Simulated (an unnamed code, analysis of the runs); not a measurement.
# Scatterers in a linear Nb chain, part 4 of 4

Aim: how strongly do single defects scatter electrons in this chain?

unnamed code; DFT PBE, plane waves, PAW; relaxation of a chain's period (the session's first sound run).

So far, transmission at the energy nearest the Fermi level, one spin: step 4 (transmission, defect one atom moved sideways, not relaxed) 3.87; step 6 (linear Nb chain, one Nb replaced by Zn, defect one Nb replaced …) 1.45.

**8. Relaxing the junction, defect one Nb replaced by Li**

This step: DFT PBE, plane waves, PAW; relaxation of a junction in a chain, ends held (unnamed code).

System of this step: linear Nb chain, one Nb replaced by Li. The cell holds 12 atoms: 11 Nb and 1 Li. Its edges and angles: a = 7.500 Å, b = 7.500 Å, c = 26.950 Å, α = 90.0°, β = 90.0°, γ = 90.0°. Regions: held atoms, 7 atoms (7 Nb); free atoms, 5 atoms (4 Nb and 1 Li). Vacuum lies along a and b. The structure's axis is c.

5 atoms at the defect are free to relax, while 7 stay where the perfect chain has them, so that the ends still repeat as a lead.

input.yaml

```yaml
crystal:
  lattice:
    - [7.5, 0.0, 0.0]
    - [0.0, 7.5, 0.0]
    - [0.0, 0.0, 26.9495333975]
  atoms:
    - { symbol: Nb, position: [0.5, 0.5, 0.0] }
    - { symbol: Nb, position: [0.5, 0.5, 0.085337079] }
    - { symbol: Nb, position: [0.5, 0.5, 0.170674157] }
    - { symbol: Nb, position: [0.5, 0.5, 0.256011236] }
    - { symbol: Nb, position: [0.5, 0.5, 0.341348314] }
    - { symbol: Nb, position: [0.5, 0.5, 0.426685393] }
    - { symbol: Li, position: [0.5, 0.5, 0.5] }
    - { symbol: Nb, position: [0.5, 0.5, 0.573314607] }
    - { symbol: Nb, position: [0.5, 0.5, 0.658651686] }
    - { symbol: Nb, position: [0.5, 0.5, 0.743988764] }
    - { symbol: Nb, position: [0.5, 0.5, 0.829325843] }
    - { symbol: Nb, position: [0.5, 0.5, 0.914662921] }
kpoints:
  mp_grid: { grid: [1, 1, 3] }
scf:
  occupations: { method: fermi_dirac, width: 0.05 }
hamiltonian:
  xc: pbe
relax:
  constraints: [{ sites: [0, 1, 2, 3, 9, 10, 11] }]
  f_tol: 0.03
  max_steps: 40
```

Launch:

```
dft run input.yaml --threads 4 --pin off --max-ram 8192MiB --backend cpu --events-out ev --progress --plain --runs-dir out
```

Numbers of over 12 decimals in the logs are rounded to 6 here.

Log:

```text
[...]
Crystal: 12 atoms, lattice volume = 1515.911 Å³
Basis set: ecut = 420 eV, 29643 PW (Γ), exchange–correlation on 108×108×384 points (8 copies of the dense FFT grid, shifted against one another)
Bands: 88, of which v1, the nominal top of the filled ones, is band 73 counted from 1 (72 counted from 0)
Symmetry: 16 space group operations
[...]
k-points: 2 of 3
[...]
SCF iter   1: F=—  HF=-50227.889484 eV  |F-HF|=—  |Δ(HF+E_count)|=         —  Δρ=1.14e-2  dr2=2.37e1  ethr=1.77e-3  ⟨swp⟩=8.0  Hψ=716  notcnv=0
[...]
SCF iter   9: F=-50227.559811 eV  HF=-50227.559813 eV  |F-HF|=1.69e-6  |Δ(HF+E_count)|=   9.38e-8  Δρ=6.80e-6  dr2=2.23e-6  ethr=1.54e-8  ⟨swp⟩=4.0  Hψ=434  notcnv=0
SCF 1 converged in 9 iterations: F = -50227.559811 eV  dr2 = 2.23e-6
[...]
relax step   1: F+E_penalty+E_count = -50227.55981084 eV  Δ(F+E_penalty+E_count) = +0.000e0 eV  max|allowed force component| = 5.284e0 eV/Å  Δτ_max = 0.0000 Å  (9 SCF iters, dr2 threshold 2.25e-5 eV, accepted)
[...]
SCF iter   1: F=—  HF=-50229.431311 eV  |F-HF|=—  |Δ(HF+E_count)|=         —  Δρ=1.16e-2  dr2=1.07e1  ethr=3.10e-3  ⟨swp⟩=4.0  Hψ=411  notcnv=0
[...]
SCF iter   8: F=-50228.922547 eV  HF=-50228.922580 eV  |F-HF|=3.30e-5  |Δ(HF+E_count)|=   1.37e-5  Δρ=2.68e-5  dr2=4.40e-5  ethr=6.85e-8  ⟨swp⟩=5.0  Hψ=644  notcnv=0
SCF 2 converged in 8 iterations: F = -50228.922547 eV  dr2 = 4.40e-5
relax step   2: F+E_penalty+E_count = -50228.92254705 eV  Δ(F+E_penalty+E_count) = -1.363e0 eV  max|allowed force component| = 3.210e0 eV/Å  Δτ_max = 0.1351 Å  (8 SCF iters, dr2 threshold 1.00e-4 eV, accepted)
SCF iter   1: F=—  HF=-50230.089411 eV  |F-HF|=—  |Δ(HF+E_count)|=         —  Δρ=1.79e-2  dr2=2.62e1  ethr=3.10e-3  ⟨swp⟩=5.5  Hψ=608  notcnv=0
[...]
SCF iter  12: F=-50227.968303 eV  HF=-50227.968309 eV  |F-HF|=6.03e-6  |Δ(HF+E_count)|=   6.38e-6  Δρ=1.15e-5  dr2=7.37e-6  ethr=6.85e-8  ⟨swp⟩=3.5  Hψ=538  notcnv=0
SCF 3 converged in 12 iterations: F = -50227.968303 eV  dr2 = 7.37e-6
relax step   3: F+E_penalty+E_count = -50227.96830319 eV  Δ(F+E_penalty+E_count) = +9.542e-1 eV  max|allowed force component| = 9.328e0 eV/Å  Δτ_max = 0.1956 Å  (12 SCF iters, dr2 threshold 1.00e-4 eV, rejected (line search))
[...]
relax step   4: F+E_penalty+E_count = -50229.29018111 eV  Δ(F+E_penalty+E_count) = -3.676e-1 eV  max|allowed force component| = 8.716e-1 eV/Å  Δτ_max = 0.0978 Å  (14 SCF iters, accepted)
[...]
relax step   5: F+E_penalty+E_count = -50229.31239089 eV  Δ(F+E_penalty+E_count) = -2.221e-2 eV  max|allowed force component| = 5.188e-2 eV/Å  Δτ_max = 0.0293 Å  (7 SCF iters, dr2 threshold 5.60e-5 eV, accepted)
SCF iter   1: F=—  HF=-50229.313424 eV  |F-HF|=—  |Δ(HF+E_count)|=         —  Δρ=1.74e-4  dr2=1.86e-3  ethr=2.91e-5  ⟨swp⟩=1.0  Hψ=220  notcnv=0
[...]
SCF iter   7: F=-50229.312468 eV  HF=-50229.312468 eV  |F-HF|=1.38e-8  |Δ(HF+E_count)|=  9.60e-10  Δρ=8.03e-7  dr2=2.40e-8  ethr=6.85e-11  ⟨swp⟩=4.0  Hψ=600  notcnv=0
SCF 6 converged in 7 iterations: F = -50229.312468 eV  dr2 = 2.40e-8
relax step   6: F+E_penalty+E_count = -50229.31246829 eV  Δ(F+E_penalty+E_count) = -7.740e-5 eV  max|allowed force component| = 4.909e-3 eV/Å  Δτ_max = 0.0022 Å  (7 SCF iters, accepted)
SCF converged after 7 iterations
Free energy (F): -50229.312468 eV
[...]
Internal energy: -50229.011304 eV  (E = F + TS)
E sigma→0 (E₀):  -50229.161886 eV
Entropy (-TS):   -0.301165 eV (-25.097 meV/atom)
Fermi energy:    -1.116773 eV
[...]
--- Forces (eV/Å), atoms counted from 1 ---
  atom   1  Nb     0.00000000    -0.00000000     0.00000000
  atom   2  Nb     0.00000000     0.00000000    -0.75153208
  atom   3  Nb     0.00000000     0.00000000     1.61165116
  atom   4  Nb     0.00000000     0.00000000    -3.16386364
  atom   5  Nb     0.00000000     0.00000000    -0.00065064
  atom   6  Nb     0.00000000     0.00000000    -0.00490870
  atom   7  Li     0.00000000    -0.00000000     0.00000000
  atom   8  Nb     0.00000000     0.00000000     0.00490870
  atom   9  Nb     0.00000000     0.00000000     0.00065064
  atom  10  Nb     0.00000000     0.00000000     3.16386364
  atom  11  Nb     0.00000000     0.00000000    -1.61165116
  atom  12  Nb     0.00000000     0.00000000     0.75153208
  max |Σ_I F_I| component: 3.33e-16 eV/Å
--- Relaxed structure (6 steps of the walk, 5 accepted, 0 SCFs on fresh bases) ---
  F+E_penalty+E_count = -50229.31246829 eV   max|allowed force component| = 4.909e-3 eV/Å
  atoms:
    - { symbol: Nb, position: [0.5, 0.5, 0.0] }
    - { symbol: Nb, position: [0.5, 0.5, 0.085337079] }
    - { symbol: Nb, position: [0.5, 0.5, 0.170674157] }
    - { symbol: Nb, position: [0.5, 0.5, 0.256011236] }
    - { symbol: Nb, position: [0.5, 0.5, 0.341840] }
    - { symbol: Nb, position: [0.5, 0.5, 0.417038] }
    - { symbol: Li, position: [0.5, 0.5, 0.5] }
    - { symbol: Nb, position: [0.5, 0.5, 0.582962] }
    - { symbol: Nb, position: [0.5, 0.5, 0.658160] }
    - { symbol: Nb, position: [0.5, 0.5, 0.743988764] }
    - { symbol: Nb, position: [0.5, 0.5, 0.829325843] }
    - { symbol: Nb, position: [0.5, 0.5, 0.914662921] }
```

It took 31 s on 4 threads of Arm Neoverse V1, shared host; peak memory 1.7 GiB.

Relaxation path:

```tsv
step	energy less that of the first step (eV)	largest force component (eV/Å)
1	0.0000	5.2844
2	-1.3627	3.2095
3	-0.4085	9.3276
4	-1.7304	0.8716
5	-1.7526	0.0519
6	-1.7527	0.0049
```

Relaxation step 3 was tried and not accepted.

The run keeps the 16 symmetry operations that it works with, so distortions that break them were not tested.

The atoms that moved most (Å):

```tsv
atom	dx	dy	dz	length
Nb8	0.000	0.000	0.260	0.260
Nb6	0.000	0.000	-0.260	0.260
Nb9	0.000	0.000	-0.013	0.013
Nb5	0.000	0.000	0.013	0.013
```

This step gave:

| Property | Result |
| --- | --- |
| energy at zero smearing | -50229.1619 eV |

The largest force component on a free atom ends at 0.005 eV/Å, under the limit of 0.03. Li ends nearest to Nb at 2.24 Å and Nb at 2.24 Å.

**9. The open system, defect one Nb replaced by Li**

This step: DFT PBE, plane waves, PAW; transmission of a junction in a chain (unnamed code).

The transmission is computed for this geometry in the same way.

input.yaml

```yaml
crystal:
  lattice:
    - [7.5, 0.0, 0.0]
    - [0.0, 7.5, 0.0]
    - [0.0, 0.0, 26.9495333975]
  atoms:
    - { symbol: Nb, position: [0.5, 0.5, 0.0] }
    - { symbol: Nb, position: [0.5, 0.5, 0.085337079] }
    - { symbol: Nb, position: [0.5, 0.5, 0.170674157] }
    - { symbol: Nb, position: [0.5, 0.5, 0.256011236] }
    - { symbol: Nb, position: [0.5, 0.5, 0.3418399156] }
    - { symbol: Nb, position: [0.5, 0.5, 0.4170383117] }
    - { symbol: Li, position: [0.5, 0.5, 0.5] }
    - { symbol: Nb, position: [0.5, 0.5, 0.5829616883] }
    - { symbol: Nb, position: [0.5, 0.5, 0.6581600844] }
    - { symbol: Nb, position: [0.5, 0.5, 0.743988764] }
    - { symbol: Nb, position: [0.5, 0.5, 0.829325843] }
    - { symbol: Nb, position: [0.5, 0.5, 0.914662921] }
kpoints:
  mp_grid: { grid: [1, 1, 5] }
scf:
  occupations: { method: fermi_dirac, width: 0.05 }
hamiltonian:
  xc: pbe
output:
  transmission:
    e_range: [-2, 2]
    de: 0.035
    kmesh: [1, 1]
    reduced_basis: true
    leads: [[11, 0]]
  dos: { projected: true, e_range: [-4, 3] }
  write_potential: true
  write_density: true
  volumetric_format: npy
```

Log:

```text
[...]
Crystal: 12 atoms, lattice volume = 1515.911 Å³
Basis set: ecut = 420 eV, 29643 PW (Γ)
Bands: 88, of which v1, the nominal top of the filled ones, is band 73 counted from 1 (72 counted from 0)
Symmetry: 16 space group operations
[...]
k-points: 3 of 5
[...]
SCF iter   1: F=—  HF=-50230.745911 eV  |F-HF|=—  |Δ(HF+E_count)|=         —  Δρ=1.75e-2  dr2=9.01e1  ethr=1.77e-3  ⟨swp⟩=10.7  Hψ=1117  notcnv=0
[...]
SCF iter  14: F=-50229.314630 eV  HF=-50229.314630 eV  |F-HF|=4.15e-9  |Δ(HF+E_count)|=   1.38e-9  Δρ=3.78e-7  dr2=6.54e-9  ethr=6.85e-11  ⟨swp⟩=2.0  Hψ=406  notcnv=0
SCF 1 converged in 14 iterations: F = -50229.314630 eV  dr2 = 6.54e-9
[...]
transmission: 34 of 204 steps passed
transmission: 68 of 204 steps passed
[...]
transmission: 204 of 204 steps passed
[...]
SCF converged after 14 iterations
Free energy (F): -50229.314630 eV
[...]
Internal energy: -50229.015683 eV  (E = F + TS)
E sigma→0 (E₀):  -50229.165157 eV
Entropy (-TS):   -0.298948 eV (-24.912 meV/atom)
Fermi energy:    -1.118608 eV
[...]
--- Band table (eV) ---
  k-point 0: bands = [... 69 lower, -1.2981, -1.2981, -1.2618, -1.1258, -1.1011, -1.0587, -0.9601, -0.8398, ... 11 higher]
  k-point 1: bands = [... 69 lower, -1.2609, -1.2609, -1.2582, -1.1389, -1.1062, -1.0629, -0.8352, -0.8337, ... 11 higher]
  k-point 2: bands = [... 69 lower, -1.2524, -1.1975, -1.1975, -1.1273, -1.1145, -1.0697, -0.8278, -0.7927, ... 11 higher]
--- Transmission ---
  basis      : 497 plane waves across, 34 finite elements along
  points     : 1, standing for a mesh of 1 x 1
[...]
filled         : 25.4 meV under the level at which it is neutral
    channels       : 6.000000e0 a spin
[...]
junction   : crystal 0 to crystal 0, 0.45 to 25.10 Å
    transmission   : 1.064969e0 a spin
[...]
conductance    : 1.4652e14 S/m² at 300 K (1.4651e14 on every other energy)
[...]
resistance     : 5.6151e-3 Ω µm² beyond half of each lead's own
```

Run time: 56 s. Hardware: 4 threads; peak memory 2.2 GiB; 3.5 min of CPU time.

This step gave:

* energy at zero smearing: -50229.1652 eV
* transmission at the energy nearest the Fermi level, one spin: 1.065
* step of the lead's Hamiltonian: 48.9 meV
* conductance of the junction: 1.064 G₀

Table of transmission, one spin by energy, zero at the Fermi level:

energy (eV), transmission, one spin and a bar:
```
    -2.00       0.04 
    -1.90       0.04 
    -1.79       0.05 
    -1.69       0.05 
    -1.58       0.05 
    -1.48       0.04 
    -1.37       0.47 #####
    -1.23       0.60 #######
    -1.12       0.72 ########
    -1.02       0.82 #########
    -0.92       0.88 ##########
    -0.81       0.93 ###########
    -0.70       0.96 ###########
    -0.60       0.98 ###########
    -0.49       1.00 ############
    -0.39       1.03 ############
    -0.28       1.05 ############
    -0.18       1.06 ############
    -0.07       1.07 ############
    -0.01       1.06 ############
     0.07       1.06 ############
     0.17       1.05 ############
     0.28       1.03 ############
     0.38       1.01 ############
     0.48       1.00 ###########
     0.59       0.98 ###########
     0.69       0.98 ###########
     0.80       0.99 ###########
     0.91       1.01 ############
     1.01       1.07 ############
     1.11       1.17 ##############
     1.22       1.33 ###############
     1.36       1.69 ####################
     1.47       2.08 ########################
     1.57       2.45 #############################
     1.64       2.54 ##############################
     1.68       2.52 ##############################
     1.78       2.24 ##########################
     1.89       1.87 ######################
     1.99       1.52 ##################
```

Open channels of the lead, one spin against energy, zero at the Fermi level:

```tsv
energy (eV)	open channels of the lead, one spin
-2.000	3
-1.790	3
-1.615	3
-1.405	4
-1.195	4
-0.985	4
-0.810	4
-0.600	4
-0.390	5
-0.215	6
-0.005	6
0.205	6
0.415	6
0.590	6
0.800	6
1.010	6
1.185	6
1.395	6
1.605	6
1.815	6
```

Projected DOS an atom over height of the atomic layer and energy from the Fermi level. Layers: Nb Nb Nb Nb Nb Nb Li Nb Nb Nb Nb Nb (hydrogen named only where alone); broadened by a Gaussian of 0.15 eV, since few k-points sample the long cell.

Ten even steps from '_' (0.00 states/eV) to '@' (4.53 states/eV), each cell a mean:
```
..::::..::::__::::..::::
==::====..::__::..====::
**--==**..--__--..**==--
++==--##__++__++__##--==
++::--==..==__==..==--::
==++++++--**__**--++++++
++@@++@@**%%__%%**@@++@@
++****##++++__++++##****
::..::::..::..::..::::..
==::==--..--..--..--==::
==::--::::--..--::::--::
::::::::::::__::::::::::
..--==..::--__--::..==--
..::::__::::__::::__::::
--::____::::__::::____::
--::::--==--__--==--::::
::::==****--__--****==::
::::::::::..__..::::::::
....__________________..
________________________
________________________
________________________
```
Columns: height of the atomic layer (Å) from 0 to 24.6 (not evenly spaced); rows upwards: energy from the Fermi level (eV) from -3.98 to 1.47.

The conductance is 1.06 G₀, with 6 channels a spin open in the lead. The lead's Hamiltonian steps by 48.9 meV, which the program calls too much for a lead.

**10. Conductance and thermopower from T(E)**

This step: Landauer integrals over the computed T(E), interpolated linearly between its energies (analysis of the runs above).

This step gave:

```
conductance at 300 K, interpolated from T(E) : 1.064 G₀
thermopower at 300 K                         : 0.3013 μV/K
Lorenz number over L0                        : 0.9966
```

T(E) held rigid; rough near sharp steps of T(E). Table of conductance at 300 K by shift of the leads' level:

shift of the leads' level (eV), conductance at 300 K (G₀) and a bar:
```
     -1.6       0.05 
     -1.4       0.43 #####
     -1.2       0.63 #######
     -1.0       0.83 ##########
     -0.8       0.93 ###########
     -0.6       0.98 ###########
     -0.4       1.02 ############
     -0.2       1.06 ############
      0.0       1.06 #############
      0.2       1.04 ############
      0.4       1.01 ############
      0.6       0.98 ############
      0.8       0.99 ############
      1.0       1.07 #############
      1.2       1.30 ###############
      1.4       1.84 ######################
      1.6       2.47 ##############################
```

T(E) held rigid; rough near sharp steps of T(E). Table of thermopower at 300 K by shift of the leads' level:

```tsv
shift of the leads' level (eV)	thermopower at 300 K (μV/K)
-1.6	-19.6
-1.4	-30.0
-1.2	-12.8
-1.0	-6.43
-0.8	-2.62
-0.6	-1.48
-0.4	-2.21
-0.2	-0.523
0.0	0.301
0.2	1.01
0.4	1.21
0.6	0.609
0.8	-1.28
1.0	-4.75
1.2	-10.1
1.4	-14.1
1.6	-3.93
```

The two levels move by half the bias each and T(E) is held rigid. Table of current from the zero-bias T(E) by bias:

```tsv
bias (V)	current from the zero-bias T(E) (μA)
0.000	0
0.100	8.24
0.200	16.5
0.300	24.6
0.400	32.8
0.500	40.9
0.600	49.0
0.700	57.0
0.800	64.9
0.900	72.7
1.000	80.5
1.100	88.2
1.200	95.8
1.300	103
1.400	111
1.500	118
1.600	126
1.700	133
1.800	141
1.900	148
2.000	155
```

The thermopower is 0.301 μV/K. The Lorenz ratio is 1.00, where the Wiedemann-Franz law gives 1. Moving the level by up to 0.1 eV either way gives -0.30 to 0.77 μV/K.

**11. What came out**

```json
{
 "conductance of the perfect wire": "6.00 G₀",
 "conductance, one atom moved sideways, not relaxed": "4.10 G₀",
 "conductance, one Nb replaced by Zn": "1.45 G₀",
 "thermopower, one Nb replaced by Zn": "-1.44 μV/K",
 "conductance, one Nb replaced by Li": "1.06 G₀",
 "thermopower, one Nb replaced by Li": "0.301 μV/K"
}
```

**Reading.** The lowest conductance comes with one Nb replaced by Li (1.06 G₀) and the highest with one atom moved sideways, not relaxed (4.10 G₀). With one atom moved sideways, not relaxed, 72 % of the conductance of that run's own lead (5.72 G₀) is left. A plain interpolation of the computed T(E) gives 4.31 G₀ for that run; the program's 4.10 G₀ comes from its own average, which also places band edges between the computed energies. With one Nb replaced by Zn, 24 % of the conductance of that run's own lead (6.00 G₀) is left, so it blocks most of the current. With one Nb replaced by Li, 18 % of the conductance of that run's own lead (6.00 G₀) is left, so it blocks most of the current. Transport is coherent and elastic here: the atoms are frozen, so scattering by vibrations plays no part. The free region is short: held atoms still bear up to 4.0 eV/Å after a relaxation. In 1 run the program finds the step of the lead's Hamiltonian too large, so longer leads may change the transmission. A junction with open d shells ran without spin, and none was tried there; atoms at the junction may want a moment. A cell with an odd number of electrons ran without spin; a level of the scatterer near the Fermi level could split if spin were allowed. The lead's cell of one atom keeps the chain straight and evenly spaced; a zigzag or dimerised form may lie lower.

[Logs are printed without paths, hosts, clocks, repeated set-up lines and the standing remarks that a program may print on its own settings, such as how far it seeks lower states.]

[Hosts, paths, dates, database ids (printed as entryN), source tags and the programs' standing remarks are cut or masked in the printed files.]
